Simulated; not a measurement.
# Thickness series of a Mo/SiC/Mo junction, part 5 of 7

Wanted: T(E), the conductance and its decay constant for Mo/SiC/Mo. Both electrodes are Mo bcc(001); the barrier is SiC zinc blende(001) (C and C faces). In the first transport cell, after relaxation, the nearest pair of electrode and barrier is Mo–C at 2.11 Å, at a slant, at the lower face and Mo–C at 2.13 Å, at a slant, at the upper one. All share a net of side 3.097 Å, which strains the lower electrode by -1.7 % and the barrier by +0.0 %, against typed lattice constants near PBE's. The first steps treat the bulk electrodes alone.

PBE DFT, plane waves, PAW files (the session's first sound run).

So far, transmission at the Fermi level (a spin, zone mean): step 4 (transmission over a wide range of energy) 0.00324; step 5 (27 atoms, atomic planes in the barrier 5, gap between the …) 0.0672; step 6 (29 atoms, atomic planes in the barrier 7, gap between the …) 0.0148. Also channels of the lower lead: step 4 1.40.

## Step 7: Conductance, 31 atoms

Level of this step: PBE DFT, plane waves, PAW files; ballistic transmission by layer matching between semi-infinite leads.

System of this step: Mo/SiC/Mo. The cell holds 31 atoms: 22 Mo, 5 C and 4 Si. Its edges and angles: a = 3.097 Å, b = 3.097 Å, c = 57.848 Å, α = 90.0°, β = 90.0°, γ = 90.0°. Regions: left electrode, 11 atoms (11 Mo); barrier, 9 atoms (5 C and 4 Si); right electrode, 11 atoms (11 Mo). Vacuum lies along c.

Barrier layers are added or taken out in the middle, and the relaxed faces stay.

File input.yaml:

```yaml
crystal:
  lattice:
    - [3.097, 0.0, 0.0]
    - [0.0, 3.097, 0.0]
    - [0.0, 0.0, 57.8480914454]
  atoms:
    - { symbol: Mo, position: [0.0, 0.0, 0.1210065851] }
    - { symbol: Mo, position: [0.5, 0.5, 0.1487191558] }
    - { symbol: Mo, position: [0.0, 0.0, 0.1764317265] }
    - { symbol: Mo, position: [0.5, 0.5, 0.2041442972] }
    - { symbol: Mo, position: [0.0, 0.0, 0.2318568679] }
    - { symbol: Mo, position: [0.5, 0.5, 0.2595694386] }
    - { symbol: Mo, position: [0.0, 0.0, 0.2872820093] }
    - { symbol: Mo, position: [0.5, 0.5, 0.31499458] }
    - { symbol: Mo, position: [0.0, 0.0, 0.3427071507] }
    - { symbol: Mo, position: [0.5, 0.5, 0.3704197214] }
    - { symbol: Mo, position: [0.0, 0.0, 0.398978145] }
    - { symbol: C, position: [0.5, 0.0, 0.4237531968] }
    - { symbol: Si, position: [0.5, 0.5, 0.4421432875] }
    - { symbol: C, position: [0.0, 0.5, 0.4614989471] }
    - { symbol: Si, position: [0.0, 0.0, 0.480141386] }
    - { symbol: C, position: [0.5, 0.0, 0.4992868013] }
    - { symbol: Si, position: [0.5, 0.5, 0.5179733616] }
    - { symbol: C, position: [0.0, 0.5, 0.537118416] }
    - { symbol: Si, position: [0.0, 0.0, 0.5558151368] }
    - { symbol: C, position: [0.5, 0.0, 0.5756138168] }
    - { symbol: Mo, position: [0.0, 0.0, 0.600896317] }
    - { symbol: Mo, position: [0.5, 0.5, 0.6295802786] }
    - { symbol: Mo, position: [0.0, 0.0, 0.6572928493] }
    - { symbol: Mo, position: [0.5, 0.5, 0.68500542] }
    - { symbol: Mo, position: [0.0, 0.0, 0.7127179907] }
    - { symbol: Mo, position: [0.5, 0.5, 0.7404305614] }
    - { symbol: Mo, position: [0.0, 0.0, 0.7681431321] }
    - { symbol: Mo, position: [0.5, 0.5, 0.7958557028] }
    - { symbol: Mo, position: [0.0, 0.0, 0.8235682735] }
    - { symbol: Mo, position: [0.5, 0.5, 0.8512808442] }
    - { symbol: Mo, position: [0.0, 0.0, 0.8789934149] }
kpoints:
  mp_grid: { grid: [10, 10, 1] }
scf:
  occupations: { method: fermi_dirac, width: 0.1 }
  max_iter: 150
hamiltonian:
  xc: pbe
output:
  transmission:
    kmesh: [26, 26]
    e_range: [-0.26, 0.27]
    de: 0.0375
    leads: [[4, 5], [25, 26]]
```

Command:

```console
$ dft run input.yaml --threads 4 --pin off --max-ram 12288MiB --backend cpu --events-out ev --progress --plain --runs-dir out
```

Numbers of over 12 decimals in the logs are rounded to 6 here.

What it wrote:

```text
[...]
Crystal: 31 atoms, lattice volume = 554.845 Å³
Basis set: ecut = 420 eV, 10913 PW (Γ)
Bands: 207, of which v1, the nominal top of the filled ones, is band 172 counted from 1 (171 counted from 0)
Symmetry: 4 space group operations
[...]
k-points: 36 of 100
[...]
channels       : 1.618343e0 a spin
[...]
slowest decay  : 0.0395 /Å at (0.5000, 0.1923)
[...]
filled         : 23.5 meV under the level at which it is neutral
    channels       : 1.559172e0 a spin
[...]
slowest decay  : 0.0322 /Å at (0.1923, 0.5000)
  junction   : crystal 0 to crystal 1, 14.91 to 42.73 Å
    transmission   : 4.259853e-3 a spin
[...]
resistance     : 2.8648e-1 Ω µm² beyond half of each lead's own
[key lines of the parts left out:]
SCF converged after 10 iterations
Free energy (F): -112824.579159 eV
Fermi energy:    13.858951 eV
```

Elapsed: 8.3 min, on 4 threads of Arm Neoverse V2, shared host; peak memory 4.2 GiB.

One spin. Table of transmission, zone mean by energy, zero at the Fermi level:

| energy (eV) | transmission, zone mean |
| --- | --- |
| -0.260 | 0.00444 |
| -0.223 | 0.00409 |
| -0.185 | 0.00411 |
| -0.147 | 0.00383 |
| -0.110 | 0.00382 |
| -0.072 | 0.00399 |
| -0.035 | 0.00459 |
| 0.003 | 0.00426 |
| 0.040 | 0.00434 |
| 0.077 | 0.00482 |
| 0.115 | 0.00540 |
| 0.152 | 0.00590 |
| 0.190 | 0.00598 |
| 0.228 | 0.00569 |
| 0.265 | 0.00620 |

G = 3.5e12 S/m² (1/G = 0.287 Ω µm²), 0.28 times the step before of this kind. The largest error estimate is 43 %, from the leads' potential steps. In the worse lead the potential repeats within 51 meV, which the program flags as too much for a lead, so G carries that doubt.

## Step 8: Conductance on a fine mesh, atomic planes in the barrier 11, gap between the electrodes 13.87 Å

System of this step: Mo/SiC/Mo. The cell holds 33 atoms: 22 Mo, 6 C and 5 Si. Its edges and angles: a = 3.097 Å, b = 3.097 Å, c = 60.037 Å, α = 90.0°, β = 90.0°, γ = 90.0°. Regions: left electrode, 11 atoms (11 Mo); barrier, 11 atoms (6 C and 5 Si); right electrode, 11 atoms (11 Mo). Vacuum lies along c.

Barrier layers are added or taken out in the middle, and the relaxed faces stay.

File input.yaml:

```yaml
crystal:
  lattice:
    - [3.097, 0.0, 0.0]
    - [0.0, 3.097, 0.0]
    - [0.0, 0.0, 60.0365990293]
  atoms:
    - { symbol: Mo, position: [0.0, 0.0, 0.1165955453] }
    - { symbol: Mo, position: [0.5, 0.5, 0.1432979127] }
    - { symbol: Mo, position: [0.0, 0.0, 0.1700002801] }
    - { symbol: Mo, position: [0.5, 0.5, 0.1967026474] }
    - { symbol: Mo, position: [0.0, 0.0, 0.2234050148] }
    - { symbol: Mo, position: [0.5, 0.5, 0.2501073822] }
    - { symbol: Mo, position: [0.0, 0.0, 0.2768097496] }
    - { symbol: Mo, position: [0.5, 0.5, 0.303512117] }
    - { symbol: Mo, position: [0.0, 0.0, 0.3302144844] }
    - { symbol: Mo, position: [0.5, 0.5, 0.3569168518] }
    - { symbol: Mo, position: [0.0, 0.0, 0.3844342383] }
    - { symbol: C, position: [0.5, 0.0, 0.4083061678] }
    - { symbol: Si, position: [0.5, 0.5, 0.4260258865] }
    - { symbol: C, position: [0.0, 0.5, 0.4446759764] }
    - { symbol: Si, position: [0.0, 0.0, 0.4626388445] }
    - { symbol: C, position: [0.5, 0.0, 0.4810863541] }
    - { symbol: Si, position: [0.5, 0.5, 0.4990917352] }
    - { symbol: C, position: [0.0, 0.5, 0.5175392448] }
    - { symbol: Si, position: [0.0, 0.0, 0.5355446259] }
    - { symbol: C, position: [0.5, 0.0, 0.5539917878] }
    - { symbol: Si, position: [0.5, 0.5, 0.5720069591] }
    - { symbol: C, position: [0.0, 0.5, 0.59108392] }
    - { symbol: Mo, position: [0.5, 0.5, 0.6154447999] }
    - { symbol: Mo, position: [0.0, 0.0, 0.6430831482] }
    - { symbol: Mo, position: [0.5, 0.5, 0.6697855156] }
    - { symbol: Mo, position: [0.0, 0.0, 0.696487883] }
    - { symbol: Mo, position: [0.5, 0.5, 0.7231902504] }
    - { symbol: Mo, position: [0.0, 0.0, 0.7498926178] }
    - { symbol: Mo, position: [0.5, 0.5, 0.7765949852] }
    - { symbol: Mo, position: [0.0, 0.0, 0.8032973526] }
    - { symbol: Mo, position: [0.5, 0.5, 0.8299997199] }
    - { symbol: Mo, position: [0.0, 0.0, 0.8567020873] }
    - { symbol: Mo, position: [0.5, 0.5, 0.8834044547] }
kpoints:
  mp_grid: { grid: [10, 10, 1] }
scf:
  occupations: { method: fermi_dirac, width: 0.1 }
  max_iter: 150
hamiltonian:
  xc: pbe
output:
  transmission:
    kmesh: [26, 26]
    e_range: [-0.26, 0.27]
    de: 0.0375
    leads: [[4, 5], [27, 28]]
```

What it wrote:

```text
[...]
Crystal: 33 atoms, lattice volume = 575.836 Å³
Basis set: ecut = 420 eV, 11329 PW (Γ)
Bands: 212, of which v1, the nominal top of the filled ones, is band 176 counted from 1 (175 counted from 0)
Symmetry: 4 space group operations
[...]
k-points: 36 of 100
[...]
channels       : 1.618343e0 a spin
[...]
slowest decay  : 0.0395 /Å at (0.5000, 0.1923)
[...]
filled         : 23.4 meV under the level at which it is neutral
    channels       : 1.559172e0 a spin
[...]
slowest decay  : 0.0322 /Å at (0.1923, 0.5000)
  junction   : crystal 0 to crystal 1, 14.91 to 44.92 Å
    transmission   : 1.024778e-3 a spin
[...]
resistance     : 1.1454e0 Ω µm² beyond half of each lead's own
[key lines of the parts left out:]
SCF converged after 11 iterations
Free energy (F): -113711.735331 eV
Fermi energy:    13.723883 eV
```

Wall time 9 min (4 threads); peak memory 4.4 GiB; 30 min of CPU time.

One spin. Table of transmission, zone mean by energy, zero at the Fermi level:

| energy (eV) | transmission, zone mean |
| --- | --- |
| -0.260 | 0.00155 |
| -0.223 | 0.00147 |
| -0.185 | 0.00155 |
| -0.147 | 0.00132 |
| -0.110 | 0.00147 |
| -0.072 | 0.00122 |
| -0.035 | 0.00120 |
| 0.003 | 0.00102 |
| 0.040 | 9.8e-4 |
| 0.077 | 0.00101 |
| 0.115 | 0.00110 |
| 0.152 | 0.00153 |
| 0.190 | 0.00137 |
| 0.228 | 0.00133 |
| 0.265 | 0.00150 |

G = 8.7e11 S/m² (1/G = 1.15 Ω µm²), 0.25 times the step before of this kind. The largest error estimate is 45 %, from the leads' potential steps. In the worse lead the potential repeats within 51 meV, which the program flags as too much for a lead, so G carries that doubt.

## Step 9: Conductance, atomic planes in the barrier 13, gap between the electrodes 16.06 Å

System of this step: Mo/SiC/Mo. The cell holds 35 atoms: 22 Mo, 7 C and 6 Si. Cell: a = 3.097 Å, b = 3.097 Å, c = 62.225 Å, α = 90.0°, β = 90.0°, γ = 90.0°. Regions: left electrode, 11 atoms (11 Mo); barrier, 13 atoms (7 C and 6 Si); right electrode, 11 atoms (11 Mo). Vacuum lies along c.

Barrier layers are added or taken out in the middle, and the relaxed faces stay.

File input.yaml:

```yaml
crystal:
  lattice:
    - [3.097, 0.0, 0.0]
    - [0.0, 3.097, 0.0]
    - [0.0, 0.0, 62.2251066132]
  atoms:
    - { symbol: Mo, position: [0.0, 0.0, 0.1124947852] }
    - { symbol: Mo, position: [0.5, 0.5, 0.1382580086] }
    - { symbol: Mo, position: [0.0, 0.0, 0.164021232] }
    - { symbol: Mo, position: [0.5, 0.5, 0.1897844554] }
    - { symbol: Mo, position: [0.0, 0.0, 0.2155476789] }
    - { symbol: Mo, position: [0.5, 0.5, 0.2413109023] }
    - { symbol: Mo, position: [0.0, 0.0, 0.2670741257] }
    - { symbol: Mo, position: [0.5, 0.5, 0.2928373491] }
    - { symbol: Mo, position: [0.0, 0.0, 0.3186005725] }
    - { symbol: Mo, position: [0.5, 0.5, 0.344363796] }
    - { symbol: Mo, position: [0.0, 0.0, 0.3709133736] }
    - { symbol: C, position: [0.5, 0.0, 0.393945708] }
    - { symbol: Si, position: [0.5, 0.5, 0.4110422098] }
    - { symbol: C, position: [0.0, 0.5, 0.4290363609] }
    - { symbol: Si, position: [0.0, 0.0, 0.4463674602] }
    - { symbol: C, position: [0.5, 0.0, 0.4641661559] }
    - { symbol: Si, position: [0.5, 0.5, 0.4815382732] }
    - { symbol: C, position: [0.0, 0.5, 0.4993369688] }
    - { symbol: Si, position: [0.0, 0.0, 0.5167090861] }
    - { symbol: C, position: [0.5, 0.0, 0.5345077818] }
    - { symbol: Si, position: [0.5, 0.5, 0.551879899] }
    - { symbol: C, position: [0.0, 0.5, 0.5696782592] }
    - { symbol: Si, position: [0.0, 0.0, 0.5870598223] }
    - { symbol: C, position: [0.5, 0.0, 0.6054658309] }
    - { symbol: Mo, position: [0.0, 0.0, 0.6289699189] }
    - { symbol: Mo, position: [0.5, 0.5, 0.655636204] }
    - { symbol: Mo, position: [0.0, 0.0, 0.6813994275] }
    - { symbol: Mo, position: [0.5, 0.5, 0.7071626509] }
    - { symbol: Mo, position: [0.0, 0.0, 0.7329258743] }
    - { symbol: Mo, position: [0.5, 0.5, 0.7586890977] }
    - { symbol: Mo, position: [0.0, 0.0, 0.7844523211] }
    - { symbol: Mo, position: [0.5, 0.5, 0.8102155446] }
    - { symbol: Mo, position: [0.0, 0.0, 0.835978768] }
    - { symbol: Mo, position: [0.5, 0.5, 0.8617419914] }
    - { symbol: Mo, position: [0.0, 0.0, 0.8875052148] }
kpoints:
  mp_grid: { grid: [10, 10, 1] }
scf:
  occupations: { method: fermi_dirac, width: 0.1 }
  max_iter: 150
hamiltonian:
  xc: pbe
output:
  transmission:
    kmesh: [26, 26]
    e_range: [-0.26, 0.27]
    de: 0.0375
    leads: [[4, 5], [29, 30]]
```

What it wrote:

```text
[...]
Crystal: 35 atoms, lattice volume = 596.826 Å³
Basis set: ecut = 420 eV, 11735 PW (Γ)
Bands: 216, of which v1, the nominal top of the filled ones, is band 180 counted from 1 (179 counted from 0)
Symmetry: 4 space group operations
[...]
k-points: 36 of 100
[...]
channels       : 1.618343e0 a spin
[...]
slowest decay  : 0.0395 /Å at (0.5000, 0.1923)
[...]
filled         : 23.5 meV under the level at which it is neutral
    channels       : 1.559172e0 a spin
[...]
slowest decay  : 0.0321 /Å at (0.5000, 0.1923)
  junction   : crystal 0 to crystal 1, 14.91 to 47.11 Å
    transmission   : 3.085673e-4 a spin
[...]
resistance     : 3.8573e0 Ω µm² beyond half of each lead's own
[key lines of the parts left out:]
SCF converged after 12 iterations
Free energy (F): -114598.892429 eV
Fermi energy:    13.598228 eV
```

The job ended after 9.9 min (4 threads; peak memory 4.6 GiB).

G = 2.6e11 S/m² (1/G = 3.86 Ω µm²), 0.30 times the step before of this kind. The largest error estimate is 39 %, from the leads' potential steps. In the worse lead the potential repeats within 51 meV, which the program flags as too much for a lead, so G carries that doubt.

## Step 10: Conductance, atomic planes in the barrier 15, gap between the electrodes 18.25 Å

System of this step: Mo/SiC/Mo. The cell holds 37 atoms: 22 Mo, 8 C and 7 Si. Its edges and angles: a = 3.097 Å, b = 3.097 Å, c = 64.414 Å, α = 90.0°, β = 90.0°, γ = 90.0°. Regions: left electrode, 11 atoms (11 Mo); barrier, 15 atoms (8 C and 7 Si); right electrode, 11 atoms (11 Mo). Vacuum lies along c.

Barrier layers are added or taken out in the middle, and the relaxed faces stay.

File input.yaml:

```yaml
crystal:
  lattice:
    - [3.097, 0.0, 0.0]
    - [0.0, 3.097, 0.0]
    - [0.0, 0.0, 64.4136141971]
  atoms:
    - { symbol: Mo, position: [0.0, 0.0, 0.1086726787] }
    - { symbol: Mo, position: [0.5, 0.5, 0.1335605746] }
    - { symbol: Mo, position: [0.0, 0.0, 0.1584484705] }
    - { symbol: Mo, position: [0.5, 0.5, 0.1833363664] }
    - { symbol: Mo, position: [0.0, 0.0, 0.2082242623] }
    - { symbol: Mo, position: [0.5, 0.5, 0.2331121582] }
    - { symbol: Mo, position: [0.0, 0.0, 0.2580000541] }
    - { symbol: Mo, position: [0.5, 0.5, 0.28288795] }
    - { symbol: Mo, position: [0.0, 0.0, 0.3077758459] }
    - { symbol: Mo, position: [0.5, 0.5, 0.3326637417] }
    - { symbol: Mo, position: [0.0, 0.0, 0.3583112748] }
    - { symbol: C, position: [0.5, 0.0, 0.3805610659] }
    - { symbol: Si, position: [0.5, 0.5, 0.3970766995] }
    - { symbol: C, position: [0.0, 0.5, 0.4144594839] }
    - { symbol: Si, position: [0.0, 0.0, 0.4312017444] }
    - { symbol: C, position: [0.5, 0.0, 0.4483957141] }
    - { symbol: Si, position: [0.5, 0.5, 0.4651775989] }
    - { symbol: C, position: [0.0, 0.5, 0.4823715686] }
    - { symbol: Si, position: [0.0, 0.0, 0.4991534534] }
    - { symbol: C, position: [0.5, 0.0, 0.5163474231] }
    - { symbol: Si, position: [0.5, 0.5, 0.5331293079] }
    - { symbol: C, position: [0.0, 0.5, 0.5503232776] }
    - { symbol: Si, position: [0.0, 0.0, 0.5671051624] }
    - { symbol: C, position: [0.5, 0.0, 0.584298808] }
    - { symbol: Si, position: [0.5, 0.5, 0.6010898177] }
    - { symbol: C, position: [0.0, 0.5, 0.6188704665] }
    - { symbol: Mo, position: [0.5, 0.5, 0.641575983] }
    - { symbol: Mo, position: [0.0, 0.0, 0.6673362583] }
    - { symbol: Mo, position: [0.5, 0.5, 0.6922241541] }
    - { symbol: Mo, position: [0.0, 0.0, 0.71711205] }
    - { symbol: Mo, position: [0.5, 0.5, 0.7419999459] }
    - { symbol: Mo, position: [0.0, 0.0, 0.7668878418] }
    - { symbol: Mo, position: [0.5, 0.5, 0.7917757377] }
    - { symbol: Mo, position: [0.0, 0.0, 0.8166636336] }
    - { symbol: Mo, position: [0.5, 0.5, 0.8415515295] }
    - { symbol: Mo, position: [0.0, 0.0, 0.8664394254] }
    - { symbol: Mo, position: [0.5, 0.5, 0.8913273213] }
kpoints:
  mp_grid: { grid: [10, 10, 1] }
scf:
  occupations: { method: fermi_dirac, width: 0.1 }
  max_iter: 150
hamiltonian:
  xc: pbe
output:
  transmission:
    kmesh: [26, 26]
    e_range: [-0.26, 0.27]
    de: 0.0375
    leads: [[4, 5], [31, 32]]
```

What it wrote:

```text
[...]
Crystal: 37 atoms, lattice volume = 617.817 Å³
Basis set: ecut = 420 eV, 12191 PW (Γ)
Bands: 221, of which v1, the nominal top of the filled ones, is band 184 counted from 1 (183 counted from 0)
Symmetry: 4 space group operations
[...]
k-points: 36 of 100
[...]
channels       : 1.618343e0 a spin
[...]
slowest decay  : 0.0396 /Å at (0.5000, 0.1923)
[...]
filled         : 23.4 meV under the level at which it is neutral
    channels       : 1.559172e0 a spin
[...]
slowest decay  : 0.0321 /Å at (0.5000, 0.1923)
  junction   : crystal 0 to crystal 1, 14.91 to 49.29 Å
    transmission   : 8.286297e-5 a spin
[...]
resistance     : 1.4299e1 Ω µm² beyond half of each lead's own
[key lines of the parts left out:]
SCF converged after 12 iterations
Free energy (F): -115486.049894 eV
Fermi energy:    13.481146 eV
```

Run time: 9.9 min. Hardware: 4 threads; peak memory 4.9 GiB.

One spin. The transmission, zone mean by energy, zero at the Fermi level:

| energy (eV) | transmission, zone mean |
| --- | --- |
| -0.260 | 1.2e-4 |
| -0.223 | 1.1e-4 |
| -0.185 | 1.0e-4 |
| -0.147 | 9.2e-5 |
| -0.110 | 9.0e-5 |
| -0.072 | 8.6e-5 |
| -0.035 | 8.2e-5 |
| 0.003 | 8.3e-5 |
| 0.040 | 8.7e-5 |
| 0.077 | 1.0e-4 |
| 0.115 | 1.1e-4 |
| 0.152 | 1.3e-4 |
| 0.190 | 1.3e-4 |
| 0.228 | 1.4e-4 |
| 0.265 | 1.5e-4 |

G = 7.0e10 S/m² (1/G = 14.3 Ω µm²), 0.27 times the step before of this kind. The largest error estimate is 36 %, from the leads' potential steps. In the worse lead the potential repeats within 51 meV, which the program flags as too much for a lead, so G carries that doubt.

(Part 5 of 7 ends here.)

[Logs are printed without paths, hosts, clocks, repeated set-up lines and the standing remarks that a program may print on its own settings, such as how far it seeks lower states.]

[Hosts, paths, dates, database ids (printed as entryN), source tags and the programs' standing remarks are cut or masked in the printed files.]
